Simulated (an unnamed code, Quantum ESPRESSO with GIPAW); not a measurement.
# A simulated 11B 3Q-MAS spectrum of Si4B2Ca5O16

The model is a borosilicate glass of 27 atoms, Si4B2Ca5O16, relaxed by DFT; shifts by GIPAW (PBE, against BF3·OEt2), field gradients by PAW. The triple-quantum MAS spectrum is simulated at 11.7 T (159.9 MHz, spin 3/2), sheared, with both axes in ppm so that δ_F1 = δ_iso − (10/17) δ_QIS and the centre of gravity δ_F2 = δ_iso + δ_QIS.

```
ridge  atoms  δ_F1 (ppm)  δ_F2 (ppm)
    1      1       25.49       15.77
    2      1       19.61        9.65
```

**Question.** Find δ_iso and P_Q for each ridge.

δ_iso = (17 δ_F1 + 10 δ_F2) / 27 and δ_QIS = (17/27)(δ_F2 − δ_F1) = −25000 (P_Q/ν0)² ppm, with P_Q = |C_Q| (1 + η²/3)^½.

```
ridge  δ_iso (ppm)  P_Q (MHz)  surroundings in the model  mean bond (Å)  bridge angle (°)
    1         21.9       2.50                       B[3]          1.396                 -
    2         15.9       2.53                       B[3]          1.389               125
```

The last columns come from the model and can't be read from the spectrum alone. A cell this small, quenched at 20 K/ps, samples local units but gives no reliable shares of them. Strain and the lack of motion tend to raise the couplings of tetrahedral and modifier sites above measured ones. The k mesh (2×2×2, shifted) is coarse and was not converged for this cell. The reference line of 11B has a scatter of 0.19 ppm.

Wall times in the study that this comes from, which may hold more runs than are used here (PBE, Ca5Si4B2O16, 27 atoms, k-mesh 2×2×2), on shared hosts:

| program | run | cutoff | hardware | wall time |
| --- | --- | --- | --- | --- |
| unnamed code | SCF and fields at the nuclei | 420 eV | 4 threads of Arm Neoverse V1 | 11 s |

Each time is that of one step. Some steps read the files of earlier runs, which need not all be listed here.

[Logs are printed without paths, hosts, clocks, repeated set-up lines and the standing remarks that a program may print on its own settings, such as how far it seeks lower states.]

[Hosts, paths, dates, database ids (printed as entryN), source tags and the programs' standing remarks are cut or masked in the printed files.]

[Where a shifted k mesh is named, it is that of the shielding runs; field gradients and relaxations by the unnamed code can have run on the unshifted mesh.]

[This study's Quantum ESPRESSO runs used a patched development version (8.0dev).]
